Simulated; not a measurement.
# Is Rh-Al-Al-Rh stack of (111) layers a stable metal?

The plan: relax Rh-Al-Al-Rh stack of (111) layers, check its phonons, and, if the lattice is stable, compute its Eliashberg function and ρ(T).

Method: DFT PBEsol, scalar-relativistic, plane waves, PAW; PAW set soft_1.

Report form: the programs' logs are mostly left out.

**1. Set-up**

The cell holds 4 atoms: 2 Rh and 2 Al. Cell: a = 2.864 Å, b = 2.864 Å, c = 18.015 Å, α = 90.0°, β = 90.0°, γ = 120.0°. Vacuum lies along c.

**2. Rough relaxation**

The start is far from rest, so a relaxation with loose thresholds does the first part.

Contents of input.yaml:

```yaml
crystal:
  lattice:
    - [2.86378, 0.0, 0.0]
    - [-1.43189, 2.48011, 0.0]
    - [0.0, 0.0, 18.01481]
  atoms:
    - { symbol: Rh, position: [0.0, 0.0, 0.30530443] }
    - { symbol: Al, position: [0.33333333, 0.66666667, 0.43510148] }
    - { symbol: Al, position: [0.66666667, 0.33333333, 0.56489852] }
    - { symbol: Rh, position: [0.0, 0.0, 0.69469557] }
  periodic: [true, true, false]
kpoints:
  mp_grid: { grid: [9, 9, 1] }
hamiltonian:
  xc: pbesol
  pseudopotentials: { kind: paw, paw: { folder: soft_1 }, xc_functional: pbe }
scf:
  occupations: { method: gaussian, width: 0.1 }
output:
  forces: true
  stress: true
  eigenvalues: true
relax:
  adjacent_minimum: "off"
  f_tol: 0.05
  max_steps: 80
  cell: { stress_2d_tol: 0.02 }
```

Command:

```sh
dft run input.yaml --threads 4 --pin off --max-ram 12288MiB --backend cpu --events-out ev --progress --plain --runs-dir out
```

Elapsed: 15 s, on 4 threads of Arm Neoverse V1, shared host; peak memory 0.57 GiB.

Step by step:

| step | energy less that of the first step (eV) | largest force component (eV/Å) | volume (Å³) |
| --- | --- | --- | --- |
| 1 | 0.0000 | 2.1950 | 268.68 |
| 2 | -1.2951 | 1.6468 | 258.99 |
| 3 | -1.7170 | 0.6286 | 255.11 |
| 4 | -1.8385 | 0.4234 | 255.58 |
| 5 | -1.8460 | 0.3077 | 256.45 |
| 6 | -1.8545 | 0.0619 | 255.96 |
| 7 | -1.8548 | 0.0118 | 256.04 |
| 8* | -1.8539 | 0.0118 | 256.04 |

Relaxation steps marked * repeat the geometry before them on a plane-wave basis chosen anew for their cell, so energy and pressure can jump there.

Forces are held to the 12 operations that the run works with; a distortion that breaks them can't arise in this run.

| cell as run | before | after | change |
| --- | --- | --- | --- |
| a (Å) | 2.864 | 2.796 | -2.4 % |
| b (Å) | 2.864 | 2.796 | -2.4 % |

The atoms that moved most (Å, along periodic axes as changes of fractional coordinates times the final cell, across vacuum about the mean position):

| atom | dx | dy | dz | length |
| --- | --- | --- | --- | --- |
| Rh4 | 0.000 | 0.000 | -0.532 | 0.532 |
| Rh1 | 0.000 | 0.000 | 0.532 | 0.532 |
| Al2 | 0.000 | 0.000 | 0.015 | 0.015 |
| Al3 | 0.000 | 0.000 | -0.015 | 0.015 |

The relaxed structure:

```xyz
4
Lattice="2.7956 0.0000 0.0000 -1.3978 2.4211 0.0000 0.0000 0.0000 37.8296" Properties=species:S:1:pos:R:3
Rh    0.0000    0.0000    6.0319
Al    0.0000    1.6140    7.8536
Al    1.3978    0.8070   10.1612
Rh    0.0000    0.0000   11.9829
```

Numbers from this step:

```yaml
metallic_on_mesh: yes
gap_on_the_k_mesh: 0 eV
```

The relaxation ends with a largest force component of 0.012 eV/Å.

**3. Relaxing cell and atoms**

Lattice constant and positions set the bands and the force constants, so the cell is relaxed first.

input.yaml, the sections that differ from step 2:

```yaml
crystal:
  lattice:
    - [2.7955915025, 0.0, 0.0]
    - [-1.3977957513, 2.4210532598, 0.0]
    - [0.0, 0.0, 37.8296148056]
  atoms:
    - { symbol: Rh, position: [0.0, 0.0, 0.1594497552] }
    - { symbol: Al, position: [0.3333333333, 0.6666666667, 0.2076057616] }
    - { symbol: Al, position: [0.6666666667, 0.3333333333, 0.2686034225] }
    - { symbol: Rh, position: [0.0, 0.0, 0.3167594289] }
  periodic: [true, true, false]
kpoints:
  mp_grid: { grid: [12, 12, 1] }
relax:
  adjacent_minimum: "off"
  f_tol: 0.005
  max_steps: 80
  cell: { stress_2d_tol: 0.02 }
# hamiltonian, scf, output: as in step 2
```

Run time: 13 s. Hardware: 4 threads; peak memory 0.59 GiB.

Step by step:

| step | energy less that of the first step (eV) | largest force component (eV/Å) | volume (Å³) |
| --- | --- | --- | --- |
| 1 | 0.0000 | 0.0323 | 256.04 |
| 2 | -0.0005 | 0.0389 | 255.04 |
| 3 | -0.0007 | 0.0123 | 255.04 |
| 4 | -0.0007 | 0.0005 | 254.99 |
| 5 | -0.0006 | 0.0005 | 254.99 |

The log counts 1 steps on a newly chosen plane-wave basis, not all of them marked here; energy and pressure can jump at such steps.

| cell as run | before | after | change |
| --- | --- | --- | --- |
| a (Å) | 2.796 | 2.790 | -0.2 % |
| b (Å) | 2.796 | 2.790 | -0.2 % |

The relaxed structure:

```xyz
4
Lattice="2.7898 0.0000 0.0000 -1.3949 2.4161 0.0000 0.0000 0.0000 37.8296" Properties=species:S:1:pos:R:3
Rh    0.0000    0.0000    6.0260
Al    0.0000    1.6107    7.8548
Al    1.3949    0.8054   10.1600
Rh    0.0000    0.0000   11.9888
```

**4. Relaxing tightly for phonons**

Residual forces and stress shift phonon frequencies, so the cell is relaxed again, with tight thresholds and the mesh and smearing of this input.

input.yaml, the sections that differ from step 3:

```yaml
crystal:
  lattice:
    - [2.7898234775, 0.0, 0.0]
    - [-1.3949117388, 2.4160580036, 0.0]
    - [0.0, 0.0, 37.8296148056]
  atoms:
    - { symbol: Rh, position: [0.0, 0.0, 0.1592925403] }
    - { symbol: Al, position: [0.3333333333, 0.6666666667, 0.2076366749] }
    - { symbol: Al, position: [0.6666666667, 0.3333333333, 0.2685725092] }
    - { symbol: Rh, position: [0.0, 0.0, 0.3169166438] }
  periodic: [true, true, false]
scf:
  occupations: { method: methfessel_paxton, width: 0.2 }
relax:
  adjacent_minimum: "off"
  f_tol: 0.001
  max_steps: 60
  cell: { stress_2d_tol: 0.002 }
# kpoints, hamiltonian, output: as in step 3
```

It took 13 s on 4 threads; peak memory 0.59 GiB; 49 s of CPU time.

Little changed from the start: no atom moved by 0.005 Å and no cell edge by 0.1 %.

**5. Lattice stability: q 2×2×1, k 6×6×1**

Before any scattering is computed, the phonons show whether the structure is a minimum.

Contents of input.yaml:

```yaml
crystal:
  lattice:
    - [2.7899082313, 0.0, 0.0]
    - [-1.3949541157, 2.4161314025, 0.0]
    - [0.0, 0.0, 37.8296148056]
  atoms:
    - { symbol: Rh, position: [0.0, 0.0, 0.1593163486] }
    - { symbol: Al, position: [0.3333333333, 0.6666666667, 0.2076674054] }
    - { symbol: Al, position: [0.6666666667, 0.3333333333, 0.2685417787] }
    - { symbol: Rh, position: [0.0, 0.0, 0.3168928355] }
  periodic: [true, true, false]
kpoints:
  mp_grid: { grid: [6, 6, 1] }
hamiltonian:
  xc: pbesol
  pseudopotentials: { kind: paw, paw: { folder: soft_1 }, xc_functional: pbe }
scf:
  occupations: { method: methfessel_paxton, width: 0.2 }
output:
  eigenvalues: true
phonons:
  method: dfpt
  qmesh: [2, 2, 1]
  temperatures: { t_max: 1000, t_step: 50 }
  qpath:
    path:
      - [0.0, 0.0, 0.0]
      - [0.5, 0.0, 0.0]
      - [0.33333333, 0.33333333, 0.0]
      - [0.0, 0.0, 0.0]
    npoints: 10
```

Elapsed: 72 s, on 4 threads; peak memory 0.89 GiB.

Numbers from this step:

| Property | Result |
| --- | --- |
| share of imaginary modes in the plain interpolation between solved wavevectors | 0.0499 |
| highest frequency, solved or plainly interpolated | 393.9 cm⁻¹ |

Solved on the 2×2×1 mesh alone; all other wavevectors are interpolated. The phonon branches at the labelled points (cm⁻¹):

| point | branch 1 | branch 2 | branch 3 | branch 4 | branch 9 | branch 10 | branch 11 | branch 12 |
| --- | --- | --- | --- | --- | --- | --- | --- | --- |
| Γ | 0 | 0 | 0 | 47 | 199 | 199 | 336 | 337 |
| halfway | -32 | 52 | 88 | 99 | 296 | 307 | 336 | 344 |
| M | -51 | 29 | 123 | 134 | 324 | 344 | 385 | 394 |
| halfway | 39 | 61 | 122 | 130 | 328 | 341 | 372 | 380 |
| K | 91 | 91 | 112 | 112 | 336 | 343 | 343 | 348 |
| halfway | 5 | 56 | 88 | 106 | 310 | 318 | 341 | 343 |
| Γ | 0 | 0 | 0 | 47 | 199 | 199 | 336 | 337 |

Lowest modes at the softest wavevector of the mesh. The modes at q = (0.500, 0.000, 0.000) (shares of kinetic energy by element, %) (negative means imaginary):

| mode | frequency (cm⁻¹) | Rh % | Al % |
| --- | --- | --- | --- |
| 1 | -50.8 | 93 | 7 |
| 2 | 28.6 | 94 | 6 |
| 3 | 122.7 | 86 | 14 |
| 4 | 134.2 | 88 | 12 |
| 5 | 154.9 | 94 | 6 |
| 6 | 159.6 | 95 | 5 |

Displacements in mode 1 (-50.8 cm⁻¹), the largest set to 1, in the home cell:
```
Rh1  1.00  0.58  0.24
Al2 -0.01 -0.01  0.64
Al3 -0.01 -0.01  0.64
Rh4 -1.00 -0.58 -0.24
```

Displacements in mode 5 (154.9 cm⁻¹), the largest set to 1, in the home cell:
```
Rh1 -0.22 -0.13  1.00
Al2  0.40  0.23  0.19
Al3 -0.40 -0.23 -0.19
Rh4 -0.22 -0.13  1.00
```

Among the solved wavevectors the lowest mode, translations apart, is -50.8 cm⁻¹, imaginary.

**6. Phonons by linear response: q 3×3×1, k 9×9×1**

An imaginary mode on so few k-points may come from the sampling, so the phonons are repeated with another q and k mesh.

Edit input.yaml of step 5 so:

```diff
@@ -12,3 +12,3 @@
 kpoints:
-  mp_grid: { grid: [6, 6, 1] }
+  mp_grid: { grid: [9, 9, 1] }
 hamiltonian:
@@ -22,3 +22,3 @@
   method: dfpt
-  qmesh: [2, 2, 1]
+  qmesh: [3, 3, 1]
   temperatures: { t_max: 1000, t_step: 50 }
```

Elapsed: 3.8 min, on 4 threads; peak memory 1.2 GiB; 15 min of CPU time.

Numbers from this step:

- share of imaginary modes in the plain interpolation between solved wavevectors: 0.0242
- highest frequency, solved or plainly interpolated: 407.9 cm⁻¹

Solved on the 3×3×1 mesh alone; all other wavevectors are interpolated. Phonon branches along the path, in cm⁻¹:

| point | branch 1 | branch 2 | branch 3 | branch 4 | branch 9 | branch 10 | branch 11 | branch 12 |
| --- | --- | --- | --- | --- | --- | --- | --- | --- |
| Γ | 0 | 0 | 0 | 44 | 199 | 199 | 340 | 408 |
| halfway | 82 | 107 | 113 | 126 | 284 | 290 | 352 | 383 |
| M | 88 | 90 | 105 | 114 | 329 | 342 | 385 | 387 |
| halfway | 30 | 43 | 62 | 78 | 333 | 337 | 376 | 376 |
| K | -80 | -80 | -51 | -51 | 342 | 347 | 347 | 356 |
| halfway | 92 | 110 | 113 | 128 | 298 | 301 | 356 | 377 |
| Γ | 0 | 0 | 0 | 44 | 199 | 199 | 340 | 408 |

Lowest modes at the softest wavevector of the mesh. The modes at q = (0.333, 0.333, 0.000) (shares of kinetic energy by element, %) (negative means imaginary):

| mode | frequency (cm⁻¹) | Rh % | Al % |
| --- | --- | --- | --- |
| 1 | -80.4 | 98 | 2 |
| 2 | -80.4 | 98 | 2 |
| 3 | -51.1 | 95 | 5 |
| 4 | -51.1 | 95 | 5 |
| 5 | 163.4 | 92 | 8 |
| 6 | 166.9 | 93 | 7 |

Displacements in mode 1 (-80.4 cm⁻¹), the largest set to 1, in the home cell (x, y, z of the real part, then of the imaginary part):
```
Rh1  0.03 -0.58  0.00  0.12  0.01  0.00
Al2  0.00 -0.04 -0.24  0.04  0.00  0.01
Al3  0.15 -0.10 -0.03 -0.10 -0.15 -0.05
Rh4 -0.05  1.00  0.00 -0.82 -0.04  0.00
```

Displacements in mode 6 (166.9 cm⁻¹), the largest set to 1, in the home cell (x, y, z of the real part, then of the imaginary part):
```
Rh1  0.00  0.00 -1.00  0.00  0.00  0.00
Al2  0.00 -0.37  0.00 -0.37  0.00  0.00
Al3 -0.32 -0.18  0.00  0.18 -0.32  0.00
Rh4  0.00  0.00  1.00  0.00  0.00  0.00
```

The modes has structure finer than the step of the table below, so its rows give means over 10 cm⁻¹, whole bins alone (the curve runs from -90.4 to 430 cm⁻¹). Peaks (cm⁻¹: height): Al 106.0: 0.00923, 256.6: 0.0295, 322.1: 0.0344, 345.0: 0.0539, 374.5: 0.0491; Rh 109.3: 0.0761, 158.4: 0.0545.

Phonopy on the run's constants, 21x21x1 mesh, Gaussian sigma 3.7 cm⁻¹. Table of modes by wavenumber; means over each step; values in 1/cm⁻¹/cell:

| wavenumber (cm⁻¹) | Al | Rh |
| --- | --- | --- |
| -80 | 3.9e-5 | 0.00246 |
| -70 | 6.3e-5 | 0.00378 |
| -60 | 7.9e-5 | 0.00404 |
| -50 | 2.1e-4 | 0.00679 |
| -40 | 1.9e-4 | 0.00426 |
| -30 | 1.2e-4 | 0.00226 |
| -20 | 1.5e-4 | 0.00368 |
| -10 | 5.2e-5 | 7.7e-4 |
| 0 | 1.2e-4 | 4.7e-4 |
| 10 | 2.6e-4 | 0.00195 |
| 20 | 6.9e-4 | 0.00814 |
| 30 | 9.9e-4 | 0.00856 |
| 40 | 0.00115 | 0.00910 |
| 50 | 0.00177 | 0.0140 |
| 60 | 0.00193 | 0.0170 |
| 70 | 0.00297 | 0.0270 |
| 80 | 0.00356 | 0.0314 |
| 90 | 0.00570 | 0.0502 |
| 100 | 0.00791 | 0.0621 |
| 110 | 0.00805 | 0.0694 |
| 120 | 0.00430 | 0.0459 |
| 130 | 0.00298 | 0.0414 |
| 140 | 0.00200 | 0.0330 |
| 150 | 0.00266 | 0.0372 |
| 160 | 0.00350 | 0.0495 |
| 170 | 0.00129 | 0.0132 |
| 180 | 0.00404 | 0.00117 |
| 190 | 0.00636 | 0.00160 |
| 200 | 0.0105 | 0.00210 |
| 210 | 0.0151 | 0.00250 |
| 220 | 0.0167 | 0.00240 |
| 230 | 0.0204 | 0.00236 |
| 240 | 0.0252 | 0.00237 |
| 250 | 0.0261 | 0.00202 |
| 260 | 0.0270 | 0.00178 |
| 270 | 0.0219 | 0.00124 |
| 280 | 0.0194 | 9.9e-4 |
| 290 | 0.0182 | 9.1e-4 |
| 300 | 0.0195 | 0.00104 |
| 310 | 0.0235 | 0.00154 |
| 320 | 0.0322 | 0.00258 |
| 330 | 0.0300 | 0.00252 |
| 340 | 0.0432 | 0.00440 |
| 350 | 0.0326 | 0.00441 |
| 360 | 0.0392 | 0.00438 |
| 370 | 0.0461 | 0.00398 |
| 380 | 0.0424 | 0.00350 |
| 390 | 0.0179 | 0.00156 |
| 400 | 0.00733 | 7.5e-4 |
| 410 | 0.00243 | 2.4e-4 |
| 420 | 5.2e-5 | 4.0e-6 |

No LO-TO term; unit eigenvectors of the mass-weighted matrix. The modes at Γ (shares of kinetic energy by element, %):

| mode | frequency (cm⁻¹) | symmetry | Rh % | Al % |
| --- | --- | --- | --- | --- |
| 1 | 0.0 | unnamed | 79 | 21 |
| 2 | 0.0 | unnamed | 79 | 21 |
| 3 | 0.0 | unnamed | 79 | 21 |
| 4 | 44.0 | Eg | 88 | 12 |
| 5 | 44.0 | Eg | 88 | 12 |
| 6 | 114.9 | A1g | 92 | 8 |
| 7 | 177.3 | Eu | 21 | 79 |
| 8 | 177.3 | Eu | 21 | 79 |
| 9 | 199.4 | Eg | 12 | 88 |
| 10 | 199.4 | Eg | 12 | 88 |
| 11 | 339.7 | A2u | 21 | 79 |
| 12 | 407.9 | A1g | 8 | 92 |

Displacements in mode 4 (44.0 cm⁻¹), the largest set to 1:
```
Rh1 -0.02 -1.00  0.00
Al2 -0.02 -0.71  0.00
Al3  0.02  0.71  0.00
Rh4  0.02  1.00  0.00
```

Displacements in mode 9 (199.4 cm⁻¹), the largest set to 1:
```
Rh1  0.09  0.19  0.00
Al2 -0.48 -1.00  0.00
Al3  0.48  1.00  0.00
Rh4 -0.09 -0.19  0.00
```

Among the solved wavevectors the lowest mode, translations apart, is -80.4 cm⁻¹, imaginary.

**7. Summary of results**

```json
{
 "phonon run of the rows without a label of their own": "PBEsol, q 3×3×1, k 9×9×1",
 "softest mode on the q mesh": "-80.4 cm⁻¹ at q = (0.333, 0.333, 0)",
 "highest frequency, solved or plainly interpolated": "408 cm⁻¹"
}
```

What this shows: The lattice is dynamically unstable at this level: a mode at q = (0.333, 0.333, 0) is imaginary, 80.4i cm⁻¹, so no harmonic coupling constant or resistivity is defined for this structure. These meshes are coarse, and single modes of a metal can move by tens of cm⁻¹ with the k mesh. The coarser mesh found an imaginary mode at another wavevector, which this mesh lacks. The PAW files were made for PBE; under other functionals the run regenerates their frozen core. The structure was built by hand as an ordered model, and its stability against other phases was not tested.

[Logs are printed without paths, hosts, clocks, repeated set-up lines and the standing remarks that a program may print on its own settings, such as how far it seeks lower states.]

[Hosts, paths, dates, database ids (printed as entryN), source tags and the programs' standing remarks are cut or masked in the printed files.]
